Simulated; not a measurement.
# 1T-SnS2 bilayer (AB) in a perpendicular field, part 2 of 3

What dipole does a perpendicular field induce in the 1T-SnS2 bilayer (AB), and does the gap follow? A positive field points along +c.

Plane-wave DFT, PBE-D3(BJ), built-in PAW.

So far. Step 2 (Relaxation): The lattice constant a goes from 3.700 to 3.666 Å.

## 3. Single point, field 0, start network

A sawtooth potential applies the field, turning back in the middle of the vacuum. With the dipole correction the typed value is the field outside the slab. The induced dipole is small, so the SCF threshold is tight.

The cell differs from the one that the last finished run ended in (c 44.230 → 26.904 Å).

input.yaml reads:

```yaml
crystal:
  lattice:
    - [3.665914674, 0.0, 0.0]
    - [-1.832957337, 3.1747752358, 0.0]
    - [0.0, 0.0, 26.904419492]
  atoms:
    - { symbol: S, position: [0.6666666667, 0.3333333333, 0.3345175317] }
    - { symbol: Sn, position: [0.0, 0.0, 0.3896088772] }
    - { symbol: S, position: [0.3333333333, 0.6666666667, 0.4445989154] }
    - { symbol: S, position: [0.0, 0.0, 0.5554010846] }
    - { symbol: Sn, position: [0.3333333333, 0.6666666667, 0.6103911228] }
    - { symbol: S, position: [0.6666666667, 0.3333333333, 0.6654824683] }
kpoints:
  mp_grid: { grid: [18, 18, 1] }
  band_path:
    path: [[0, 0, 0], [0.5, 0, 0], [0.33333333, 0.33333333, 0], [0, 0, 0]]
    npoints: 16
hamiltonian:
  xc: pbe
  dispersion: d3bj
scf:
  occupations: { method: fermi_dirac, width: 0.02585 }
  convergence: { dr2_threshold: 1.0e-10 }
efield:
  axis: 3
  dipole_correction: true
  ramp_position: 0.97
  ramp_width: 0.06
  amplitude: 0
output:
  dos: { projected: true, e_range: [-6, 5] }
  write_potential: true
  write_density: true
  volumetric_format: npy
  elf: true
```

Started as:

```console
$ dft run input.yaml --threads 4 --pin off --max-ram 8192MiB --backend cpu --events-out ev --progress --plain --runs-dir out
```

Numbers of over 12 decimals in the logs are rounded to 6 here.

What it wrote:

```text
[...]
Crystal: 6 atoms, lattice volume = 313.126 Å³
Basis set: ecut = 420 eV, 6089 PW (Γ)
Bands: 32, of which v1, the nominal top of the filled ones, is band 26 counted from 1 (25 counted from 0)
Symmetry: 6 space group operations
k-points: 37 of 324 (time reversal used)
[...]
SCF iter   1: F=—  HF=-15660.543153 eV  |F-HF|=—  |Δ(HF+E_count)|=         —  Δρ=1.00e-3  dr2=1.43e-2  ethr=1.77e-3  p=0.000 e·Å  D=5.95e-14 V/Å  ΔV_dip=-0.00 eV  dr2_dipole=2.09e-8  V_vac-E_F(+/−)=5.90/5.90 eV  ⟨swp⟩=12.3  Hψ=7633  notcnv=0
efield: sawtooth ramp at fractional position 0.9700 (set: `efield.ramp_position`, or a place that a band, a saddle search or an elastic batch's reference lends), width 0.0600; the density the first Hamiltonian is built on has a dipole p = 0.000 e·Å; the dipole correction subtracts the counter field D = 5.95e-14 V/Å, which shifts the + side's vacuum level by -0.00 eV against the − side's; the planar-averaged density in the ramp window peaks in size at 6.3e-6 e/Å³
[...]
SCF iter   2: F=—  HF=-15660.542204 eV  |F-HF|=—  |Δ(HF+E_count)|=   9.49e-4  Δρ=9.96e-4  dr2=2.11e-2  ethr=2.74e-5  p=-0.000 e·Å  D=-4.30e-5 V/Å  ΔV_dip=0.00 eV  dr2_dipole=7.18e-8  V_vac-E_F(+/−)=6.07/6.07 eV  ⟨swp⟩=3.5  Hψ=2405  notcnv=0  defer=63
[...]
SCF iter  11: F=-15660.540666 eV  HF=-15660.540666 eV  |F-HF|=1.64e-11  |Δ(HF+E_count)|=  9.82e-11  Δρ=6.01e-8  dr2=2.59e-11  ethr=1.00e-12  p=0.000 e·Å  D=1.58e-7 V/Å  ΔV_dip=-0.00 eV  dr2_dipole=6.84e-13  V_vac-E_F(+/−)=6.05/6.05 eV  ⟨swp⟩=10.3  Hψ=3711  notcnv=0
SCF 1 converged in 11 iterations: F = -15660.540666 eV  dr2 = 2.59e-11
[...]
NSCF: frozen V_eff on 49 k-points
efield: sawtooth ramp at fractional position 0.9700 (kept from the solve that this one continues, or follows in the run), width 0.0600; the density the first Hamiltonian is built on has a dipole p = 0.000 e·Å; the dipole correction subtracts the counter field D = 1.58e-7 V/Å, which shifts the + side's vacuum level by -0.00 eV against the − side's; the planar-averaged density in the ramp window peaks in size at 1.0e-7 e/Å³
WARN: The output density's exchange-correlation potential varies sharply where the density is thin. Do not read a vacuum level from v_tot or v_xc, or from such a field of the output density. On a cell that repeats whose density bears no net charge and no dipole along the vacuum's axis use v_es (v_loc + v_h of the components); under efield.dipole_correction with no amplitude use v_es + v_field, which holds any externa [...]
SCF converged after 11 iterations
Free energy (F): -15660.540666 eV
[...]
Internal energy: -15660.540666 eV  (E = F + TS)
E sigma→0 (E₀):  -15660.540666 eV
Fermi energy:    -0.354520 eV
Dipole field:    D = -0.000001 V/Å  (p = -0.000001 e·Å, saw-weighted, corrected)
Work function:   Φ+ = 6.0495 eV   Φ− = 6.0495 eV
Levels:          The Fermi level and band energies are counted from a zero that moves with the ramp; work functions are not
[...]
--- Band table (eV; the first three rows and the last of 37) ---
  k-point 0: bands = [... 22 lower, -1.2145, -1.2145, -1.1564, -1.1564, 1.1529, 1.7743, 2.7193, 2.8112, ... 2 higher]
  k-point 1: bands = [... 22 lower, -1.3453, -1.2646, -1.1776, -1.1108, 1.3371, 1.8625, 2.9156, 3.0098, ... 2 higher]
  k-point 2: bands = [... 22 lower, -1.6609, -1.3274, -1.1417, -1.0586, 1.6786, 1.9830, 3.3033, 3.4316, ... 2 higher]
  k-point 36: bands = [... 22 lower, -1.8543, -1.7755, -1.7755, -1.6211, 1.6145, 1.6145, 4.5932, 5.0234, ... 2 higher]
```

It took 9.9 s on 4 threads of AMD EPYC 9R14 (Zen 4), shared host; peak memory 0.88 GiB; 38 s of CPU time.

This step gave:

* gap on the k-mesh: 1.345 eV
* dipole along the normal: -1.26e-6 e·Å
* gap along the path: 1.343 eV
* smallest direct gap along the path: 1.571 eV
* ionisation energy, upper face: 6.743 eV
* electron affinity, upper face: 5.399 eV
* gap, the smaller of path and mesh: 1.343 eV

Running mean over a fixed 2.5 Å (it still follows the layers) of the planar mean; the ramp of the sawtooth is left out. The electron's electrostatic potential energy less the Fermi level by z:

z (Å), electron's electrostatic potential energy less the Fermi level (eV) and a bar from the least value:
```
        4       6.05 ##############################
        5       6.05 ##############################
        6       6.03 ##############################
        7       5.53 ############################
        8       1.92 ##################
        9      -2.16 ######
       10      -4.02 
       11      -4.01 
       12      -2.10 ######
       13       1.46 ################
       14       1.18 ################
       15      -2.37 #####
       16      -4.06 
       17      -3.95 
       18      -1.86 #######
       19       2.35 ###################
       20       5.67 #############################
       21       6.03 ##############################
       22       6.05 ##############################
       23       6.05 ##############################
```

The density of states has structure finer than the step of the table below, so its rows give means over 0.2 eV, whole bins alone (the curve runs from -6 to 2.63 eV). Peaks (eV: height): -5.89: 6.39, -2.91: 6.81, -1.51: 17.4, -1.26: 13.4, -0.98: 11.4, -0.93: 11.5, -0.79: 14.3.

Table of density of states by energy, zero at the Fermi level of the run, which the smearing sets inside the gap; means over each step:

```csv
energy (eV),density of states (states/eV a cell)
-5.8,1.25
-5.6,0.764
-5.4,0.526
-5.2,0.188
-5.0,1.78
-4.8,3.20
-4.6,4.02
-4.4,2.81
-4.2,2.37
-4.0,2.59
-3.8,2.95
-3.6,3.22
-3.4,3.62
-3.2,4.30
-3.0,6.15
-2.8,4.69
-2.6,4.85
-2.4,3.03
-2.2,2.52
-2.0,2.98
-1.8,4.22
-1.6,8.13
-1.4,5.72
-1.2,8.84
-1.0,8.55
-0.8,9.08
-0.6,0.0718
-0.4,0
-0.2,0
0.0,0
0.2,0
0.4,0
0.6,0.0609
0.8,0.656
1.0,0.833
1.2,1.63
1.4,1.86
1.6,2.47
1.8,3.92
2.0,4.30
2.2,3.81
2.4,0.797
```

Projected DOS per atom over height of the atomic layer and energy from the Fermi level. Layers: S Sn S S Sn S from below.

Values in states/eV, 22 rows by 6 columns, each cell a mean:
```
0.11 0.16 0.12 0.12 0.16 0.11
0.60 0.79 0.60 0.60 0.79 0.60
0.42 0.55 0.41 0.41 0.55 0.42
0.23 0.31 0.23 0.23 0.31 0.23
0.10 0.13 0.09 0.09 0.13 0.10
0.00 0.00 0.00 0.00 0.00 0.00
0.00 0.00 0.00 0.00 0.00 0.00
0.00 0.00 0.00 0.00 0.00 0.00
1.07 0.02 1.14 1.14 0.02 1.07
2.07 0.08 2.12 2.12 0.08 2.07
1.89 0.15 1.62 1.62 0.15 1.89
0.85 0.16 0.75 0.75 0.16 0.85
0.56 0.22 0.56 0.56 0.22 0.56
0.93 0.43 0.92 0.92 0.43 0.93
1.03 0.59 1.06 1.06 0.59 1.03
0.64 0.44 0.66 0.66 0.44 0.64
0.49 0.37 0.53 0.53 0.37 0.49
0.42 0.34 0.45 0.45 0.34 0.42
0.60 0.58 0.65 0.65 0.58 0.60
0.24 0.25 0.27 0.27 0.25 0.24
0.09 0.06 0.08 0.08 0.06 0.09
0.24 0.22 0.26 0.26 0.22 0.24
```
Columns: height of the atomic layer (Å) from 9 to 17.9 (not evenly spaced); rows upwards: energy from the Fermi level (eV) from -5.96 to 2.59.

The electronic bands at the labelled points (eV, zero at the Fermi level of the run, which the smearing sets inside the gap):

```csv
point,band 23,band 24,band 25,band 26,band 27,band 28,band 29,band 30
Γ,-0.86,-0.86,-0.80,-0.80,1.51,2.13,3.07,3.17
halfway,-1.60,-0.94,-0.87,-0.75,1.78,1.93,4.08,4.41
M,-1.53,-1.08,-0.96,-0.92,0.65,1.04,3.93,4.11
halfway,-1.58,-1.54,-1.25,-0.99,1.44,1.79,4.87,5.05
K,-1.50,-1.42,-1.42,-1.27,1.97,1.97,4.95,5.38
halfway,-1.67,-1.40,-1.29,-0.74,2.06,2.25,4.76,4.92
Γ,-0.86,-0.86,-0.80,-0.80,1.51,2.13,3.07,3.17
```

Valence density in the ca plane at fractional y = 0.000, with atoms of Sn and S within 0.2 Å of it. It is the smooth field of the valence electrons, not physical close to the nuclei.

Values in units of 1e0 e/Å³, 6 rows by 16 columns, each cell a mean:
```
0.0 0.0 0.0 0.0 0.0 0.0 0.0 0.2 4.2 2.8 0.1 0.0 0.6 0.9 0.4 0.1
0.0 0.0 0.0 0.0 0.0 0.0 0.1 0.2 0.5 0.4 0.2 0.1 0.2 0.5 0.3 0.2
0.0 0.0 0.0 0.0 0.0 0.0 0.1 0.3 0.2 0.2 0.3 0.1 0.0 0.1 0.3 0.4
0.0 0.0 0.0 0.0 0.0 0.0 0.1 0.3 0.2 0.2 0.3 0.1 0.1 0.2 0.3 0.3
0.0 0.0 0.0 0.0 0.0 0.0 0.0 0.2 1.0 0.7 0.1 0.0 0.3 0.7 0.3 0.1
0.0 0.0 0.0 0.0 0.0 0.0 0.0 0.2 6.3 4.2 0.1 0.0 0.7 0.8 0.4 0.1
```
Columns run along c (16.0 Å, from fractional 0.06 to 0.66 of the cell), rows up along a (3.7 Å). Atoms in or near the plane, at fractional coordinates: Sn at (0.39, 0.00), S at (0.56, 0.00).

Electrostatic potential energy in the ca plane at fractional y = 0.000, with atoms of Sn and S within 0.2 Å of it. With pseudopotentials it is smooth inside the atoms' cores, unlike the true potential.

Ten even steps from '0' (-21 eV) to '9' (6 eV), each cell a mean:
```
99999999999999999999741898147999983000168889
99999999999999999999862141268999986100478888
99999999999999999998876323678899998756777778
99999999999999999998777777777899999988765567
99999999999999999987778888877789999998753466
99999999999999999987778888877789999988754567
99999999999999999998877656778899999877766677
99999999999999999999874111478999997423677788
99999999999999999999851585158999984000278889
99999999999999999999742999247999982000068889
```
Columns run along c (16.0 Å, from fractional 0.06 to 0.66 of the cell; values clipped at the 3rd and 97th percentile), rows up along a (3.7 Å). Atoms in or near the plane, at fractional coordinates: Sn at (0.39, 0.00), S at (0.56, 0.00).

ELF in the ca plane at fractional y = 0.000, with atoms of Sn and S within 0.2 Å of it. It is the smooth field of the valence electrons, not physical close to the nuclei.

Ten even steps from '0' (0.00) to '9' (0.92), each cell a mean:
```
00000000000000000000122000221000399724873100
00000000000000000011222212222100179988863111
00000000000000001245553222355430037888642234
00000000000000013567765222567762002444322247
00000000000000024678875212578874000011222358
00000000000000013678775212577773001122222257
00000000000000002456664222466641015676532245
00000000000000000123432222234310158998852122
00000000000000000001222101221100389867873100
00000000000000000000122000221000499602773000
```
Columns run along c (16.0 Å, from fractional 0.06 to 0.66 of the cell), rows up along a (3.7 Å). Atoms in or near the plane, at fractional coordinates: Sn at (0.39, 0.00), S at (0.56, 0.00).

The gap is 1.34 eV, with the valence edge 6.74 eV and the conduction edge 5.40 eV under the upper vacuum level.

## 4. Atoms held, field 0.05 V/Å

Changes to input.yaml since step 3:

```diff
@@ -28,5 +28,4 @@
   ramp_width: 0.06
-  amplitude: 0
+  amplitude: 0.05
 output:
-  dos: { projected: true, e_range: [-6, 5] }
   write_potential: true
@@ -34,2 +33 @@
   volumetric_format: npy
-  elf: true
```

What it wrote:

```text
[...]
Crystal: 6 atoms, lattice volume = 313.126 Å³
Basis set: ecut = 420 eV, 6089 PW (Γ)
Bands: 32, of which v1, the nominal top of the filled ones, is band 26 counted from 1 (25 counted from 0)
Symmetry: 6 space group operations
k-points: 37 of 324 (time reversal used)
[...]
k-point 0: bands = [... 22 lower, -1.2257, -1.2257, -1.1452, -1.1452, 1.1515, 1.7754, 2.7115, 2.8188, ... 2 higher]
  k-point 1: bands = [... 22 lower, -1.3513, -1.2572, -1.1878, -1.1007, 1.3354, 1.8639, 2.9080, 3.0173, ... 2 higher]
  k-point 2: bands = [... 22 lower, -1.6533, -1.3267, -1.1503, -1.0501, 1.6759, 1.9855, 3.2974, 3.4373, ... 2 higher]
  k-point 36: bands = [... 22 lower, -1.8585, -1.8002, -1.7509, -1.6171, 1.5869, 1.6420, 4.5923, 4.9942, ... 2 higher]
[key lines of the parts left out:]
SCF converged after 13 iterations
Free energy (F): -15660.541439 eV
Fermi energy:    -0.352644 eV
Dipole field:    D = 0.017870 V/Å  (p = 0.030923 e·Å, saw-weighted, corrected)
```

Elapsed: 10 s, on 4 threads; peak memory 0.84 GiB.

The dipole is 0.0309 e·Å, and the gap 1.334 eV.

## 5. Single point, field -0.05 V/Å

Changes to input.yaml since step 4:

```diff
@@ -28,3 +28,3 @@
   ramp_width: 0.06
-  amplitude: 0.05
+  amplitude: -0.05
 output:
```

What it wrote:

```text
[...]
Crystal: 6 atoms, lattice volume = 313.126 Å³
Basis set: ecut = 420 eV, 6089 PW (Γ)
Bands: 32, of which v1, the nominal top of the filled ones, is band 26 counted from 1 (25 counted from 0)
Symmetry: 6 space group operations
k-points: 37 of 324 (time reversal used)
[...]
k-point 0: bands = [... 22 lower, -1.2257, -1.2257, -1.1452, -1.1452, 1.1515, 1.7754, 2.7115, 2.8188, ... 2 higher]
  k-point 1: bands = [... 22 lower, -1.3513, -1.2572, -1.1878, -1.1007, 1.3354, 1.8639, 2.9080, 3.0173, ... 2 higher]
  k-point 2: bands = [... 22 lower, -1.6533, -1.3267, -1.1503, -1.0501, 1.6759, 1.9855, 3.2974, 3.4373, ... 2 higher]
  k-point 36: bands = [... 22 lower, -1.8585, -1.8002, -1.7509, -1.6171, 1.5869, 1.6420, 4.5923, 4.9942, ... 2 higher]
[key lines of the parts left out:]
SCF converged after 13 iterations
Free energy (F): -15660.541439 eV
Fermi energy:    -0.352644 eV
Dipole field:    D = -0.017870 V/Å  (p = -0.030923 e·Å, saw-weighted, corrected)
```

Wall time 10 s (4 threads); peak memory 0.84 GiB; 39 s of CPU time.

The dipole is -0.0309 e·Å, and the gap 1.334 eV.

## 6. Atoms held, field 0.1 V/Å

Changes to input.yaml since step 5:

```diff
@@ -26,5 +26,5 @@
   dipole_correction: true
-  ramp_position: 0.97
-  ramp_width: 0.06
-  amplitude: -0.05
+  ramp_position: 0.9535
+  ramp_width: 0.0929
+  amplitude: 0.1
 output:
```

What it wrote:

```text
[...]
Crystal: 6 atoms, lattice volume = 313.126 Å³
Basis set: ecut = 420 eV, 6089 PW (Γ)
Bands: 32, of which v1, the nominal top of the filled ones, is band 26 counted from 1 (25 counted from 0)
Symmetry: 6 space group operations
k-points: 37 of 324 (time reversal used)
[...]
k-point 0: bands = [... 22 lower, -1.2479, -1.2479, -1.1225, -1.1225, 1.1474, 1.7790, 2.6932, 2.8369, ... 2 higher]
  k-point 1: bands = [... 22 lower, -1.3639, -1.2394, -1.2093, -1.0791, 1.3307, 1.8682, 2.8897, 3.0352, ... 2 higher]
  k-point 2: bands = [... 22 lower, -1.6350, -1.3246, -1.1700, -1.0305, 1.6681, 1.9928, 3.2820, 3.4523, ... 2 higher]
  k-point 36: bands = [... 22 lower, -1.8701, -1.8250, -1.7265, -1.6057, 1.5591, 1.6694, 4.5897, 4.9648, ... 2 higher]
[key lines of the parts left out:]
SCF converged after 13 iterations
Free energy (F): -15660.543758 eV
Fermi energy:    -0.347975 eV
Dipole field:    D = 0.035742 V/Å  (p = 0.061850 e·Å, saw-weighted, corrected)
```

The job ended after 10 s (4 threads; peak memory 0.84 GiB; 40 s of CPU time).

The dipole is 0.0618 e·Å, and the gap 1.310 eV.

## 7. Single point, field -0.1 V/Å

Changes to input.yaml since step 6:

```diff
@@ -28,3 +28,3 @@
   ramp_width: 0.0929
-  amplitude: 0.1
+  amplitude: -0.1
 output:
```

What it wrote:

```text
[...]
Crystal: 6 atoms, lattice volume = 313.126 Å³
Basis set: ecut = 420 eV, 6089 PW (Γ)
Bands: 32, of which v1, the nominal top of the filled ones, is band 26 counted from 1 (25 counted from 0)
Symmetry: 6 space group operations
k-points: 37 of 324 (time reversal used)
[...]
k-point 0: bands = [... 22 lower, -1.2480, -1.2480, -1.1226, -1.1226, 1.1473, 1.7788, 2.6930, 2.8367, ... 2 higher]
  k-point 1: bands = [... 22 lower, -1.3641, -1.2396, -1.2094, -1.0793, 1.3305, 1.8680, 2.8896, 3.0351, ... 2 higher]
  k-point 2: bands = [... 22 lower, -1.6352, -1.3248, -1.1702, -1.0307, 1.6679, 1.9927, 3.2818, 3.4521, ... 2 higher]
  k-point 36: bands = [... 22 lower, -1.8703, -1.8252, -1.7266, -1.6059, 1.5590, 1.6692, 4.5896, 4.9646, ... 2 higher]
[key lines of the parts left out:]
SCF converged after 13 iterations
Free energy (F): -15660.543758 eV
Fermi energy:    -0.348147 eV
Dipole field:    D = -0.035742 V/Å  (p = -0.061849 e·Å, saw-weighted, corrected)
```

It took 10 s on 4 threads; peak memory 0.84 GiB; 40 s of CPU time.

The dipole is -0.0618 e·Å, and the gap 1.310 eV.

## 8. Single point, field 0.2 V/Å

Changes to input.yaml since step 7:

```diff
@@ -28,3 +28,3 @@
   ramp_width: 0.0929
-  amplitude: -0.1
+  amplitude: 0.2
 output:
```

What it wrote:

```text
[...]
Crystal: 6 atoms, lattice volume = 313.126 Å³
Basis set: ecut = 420 eV, 6089 PW (Γ)
Bands: 32, of which v1, the nominal top of the filled ones, is band 26 counted from 1 (25 counted from 0)
Symmetry: 6 space group operations
k-points: 37 of 324 (time reversal used)
[...]
k-point 0: bands = [... 22 lower, -1.2978, -1.2978, -1.0701, -1.0701, 1.1315, 1.7926, 2.6448, 2.8839, ... 2 higher]
  k-point 1: bands = [... 22 lower, -1.3839, -1.2605, -1.1928, -1.0279, 1.3121, 1.8843, 2.8413, 3.0821, ... 2 higher]
  k-point 2: bands = [... 22 lower, -1.5871, -1.3165, -1.2201, -0.9815, 1.6398, 2.0189, 3.2371, 3.4950, ... 2 higher]
  k-point 36: bands = [... 22 lower, -1.9093, -1.8750, -1.6781, -1.5682, 1.5032, 1.7234, 4.5794, 4.9051, ... 2 higher]
[key lines of the parts left out:]
SCF converged after 14 iterations
Free energy (F): -15660.553037 eV
Fermi energy:    -0.337106 eV
Dipole field:    D = 0.071502 V/Å  (p = 0.123730 e·Å, saw-weighted, corrected)
```

Wall time 11 s (4 threads); peak memory 0.84 GiB.

The dipole is 0.124 e·Å, and the gap 1.241 eV.

## 9. Atoms held, field -0.2 V/Å

Changes to input.yaml since step 8:

```diff
@@ -28,3 +28,3 @@
   ramp_width: 0.0929
-  amplitude: 0.2
+  amplitude: -0.2
 output:
```

What it wrote:

```text
[...]
Crystal: 6 atoms, lattice volume = 313.126 Å³
Basis set: ecut = 420 eV, 6089 PW (Γ)
Bands: 32, of which v1, the nominal top of the filled ones, is band 26 counted from 1 (25 counted from 0)
Symmetry: 6 space group operations
k-points: 37 of 324 (time reversal used)
[...]
k-point 0: bands = [... 22 lower, -1.2982, -1.2982, -1.0704, -1.0704, 1.1311, 1.7922, 2.6444, 2.8836, ... 2 higher]
  k-point 1: bands = [... 22 lower, -1.3842, -1.2609, -1.1932, -1.0282, 1.3118, 1.8840, 2.8410, 3.0817, ... 2 higher]
  k-point 2: bands = [... 22 lower, -1.5875, -1.3168, -1.2204, -0.9818, 1.6394, 2.0185, 3.2367, 3.4946, ... 2 higher]
  k-point 36: bands = [... 22 lower, -1.9096, -1.8753, -1.6785, -1.5686, 1.5028, 1.7230, 4.5791, 4.9047, ... 2 higher]
[key lines of the parts left out:]
SCF converged after 14 iterations
Free energy (F): -15660.553037 eV
Fermi energy:    -0.337450 eV
Dipole field:    D = -0.071502 V/Å  (p = -0.123730 e·Å, saw-weighted, corrected)
```

Elapsed: 11 s, on 4 threads; peak memory 0.84 GiB.

The dipole is -0.124 e·Å, and the gap 1.241 eV.

## 10. Atoms held, field 0.3 V/Å

Changes to input.yaml since step 9:

```diff
@@ -26,5 +26,5 @@
   dipole_correction: true
-  ramp_position: 0.9535
-  ramp_width: 0.0929
-  amplitude: -0.2
+  ramp_position: 0.9509
+  ramp_width: 0.0983
+  amplitude: 0.3
 output:
```

What it wrote:

```text
[...]
Crystal: 6 atoms, lattice volume = 313.126 Å³
Basis set: ecut = 420 eV, 6089 PW (Γ)
Bands: 32, of which v1, the nominal top of the filled ones, is band 26 counted from 1 (25 counted from 0)
Symmetry: 6 space group operations
k-points: 37 of 324 (time reversal used)
[...]
k-point 0: bands = [... 22 lower, -1.3405, -1.3405, -1.0164, -1.0164, 1.1057, 1.8130, 2.5911, 2.9341, ... 2 higher]
  k-point 1: bands = [... 22 lower, -1.3844, -1.3139, -1.1424, -0.9750, 1.2829, 1.9084, 2.7874, 3.1323, ... 2 higher]
  k-point 2: bands = [... 22 lower, -1.5356, -1.3039, -1.2746, -0.9297, 1.5992, 2.0544, 3.1841, 3.5429, ... 2 higher]
  k-point 36: bands = [... 22 lower, -1.9605, -1.9259, -1.6312, -1.5209, 1.4462, 1.7759, 4.5621, 4.8439, ... 2 higher]
[key lines of the parts left out:]
SCF converged after 13 iterations
Free energy (F): -15660.568506 eV
Fermi energy:    -0.329188 eV
Dipole field:    D = 0.107286 V/Å  (p = 0.185652 e·Å, saw-weighted, corrected)
```

The job ended after 11 s (4 threads; peak memory 0.84 GiB; 41 s of CPU time).

The dipole is 0.186 e·Å, and the gap 1.156 eV.

(Continued in part 3 of 3.)

[Logs are printed without paths, hosts, clocks, repeated set-up lines and the standing remarks that a program may print on its own settings, such as how far it seeks lower states.]

[Hosts, paths, dates, database ids (printed as entryN), source tags and the programs' standing remarks are cut or masked in the printed files.]

[Maps of the electrostatic potential energy from the program leave out the sawtooth potential of an applied field or a dipole correction, so their vacuum need not be flat; planar profiles and work functions include it.]

[The density of states shown here was stored with 400 of the rows of the run's finer table, so its peaks can read low, often by over a quarter, or be missed, and its means over a window can be off by a tenth or more.]
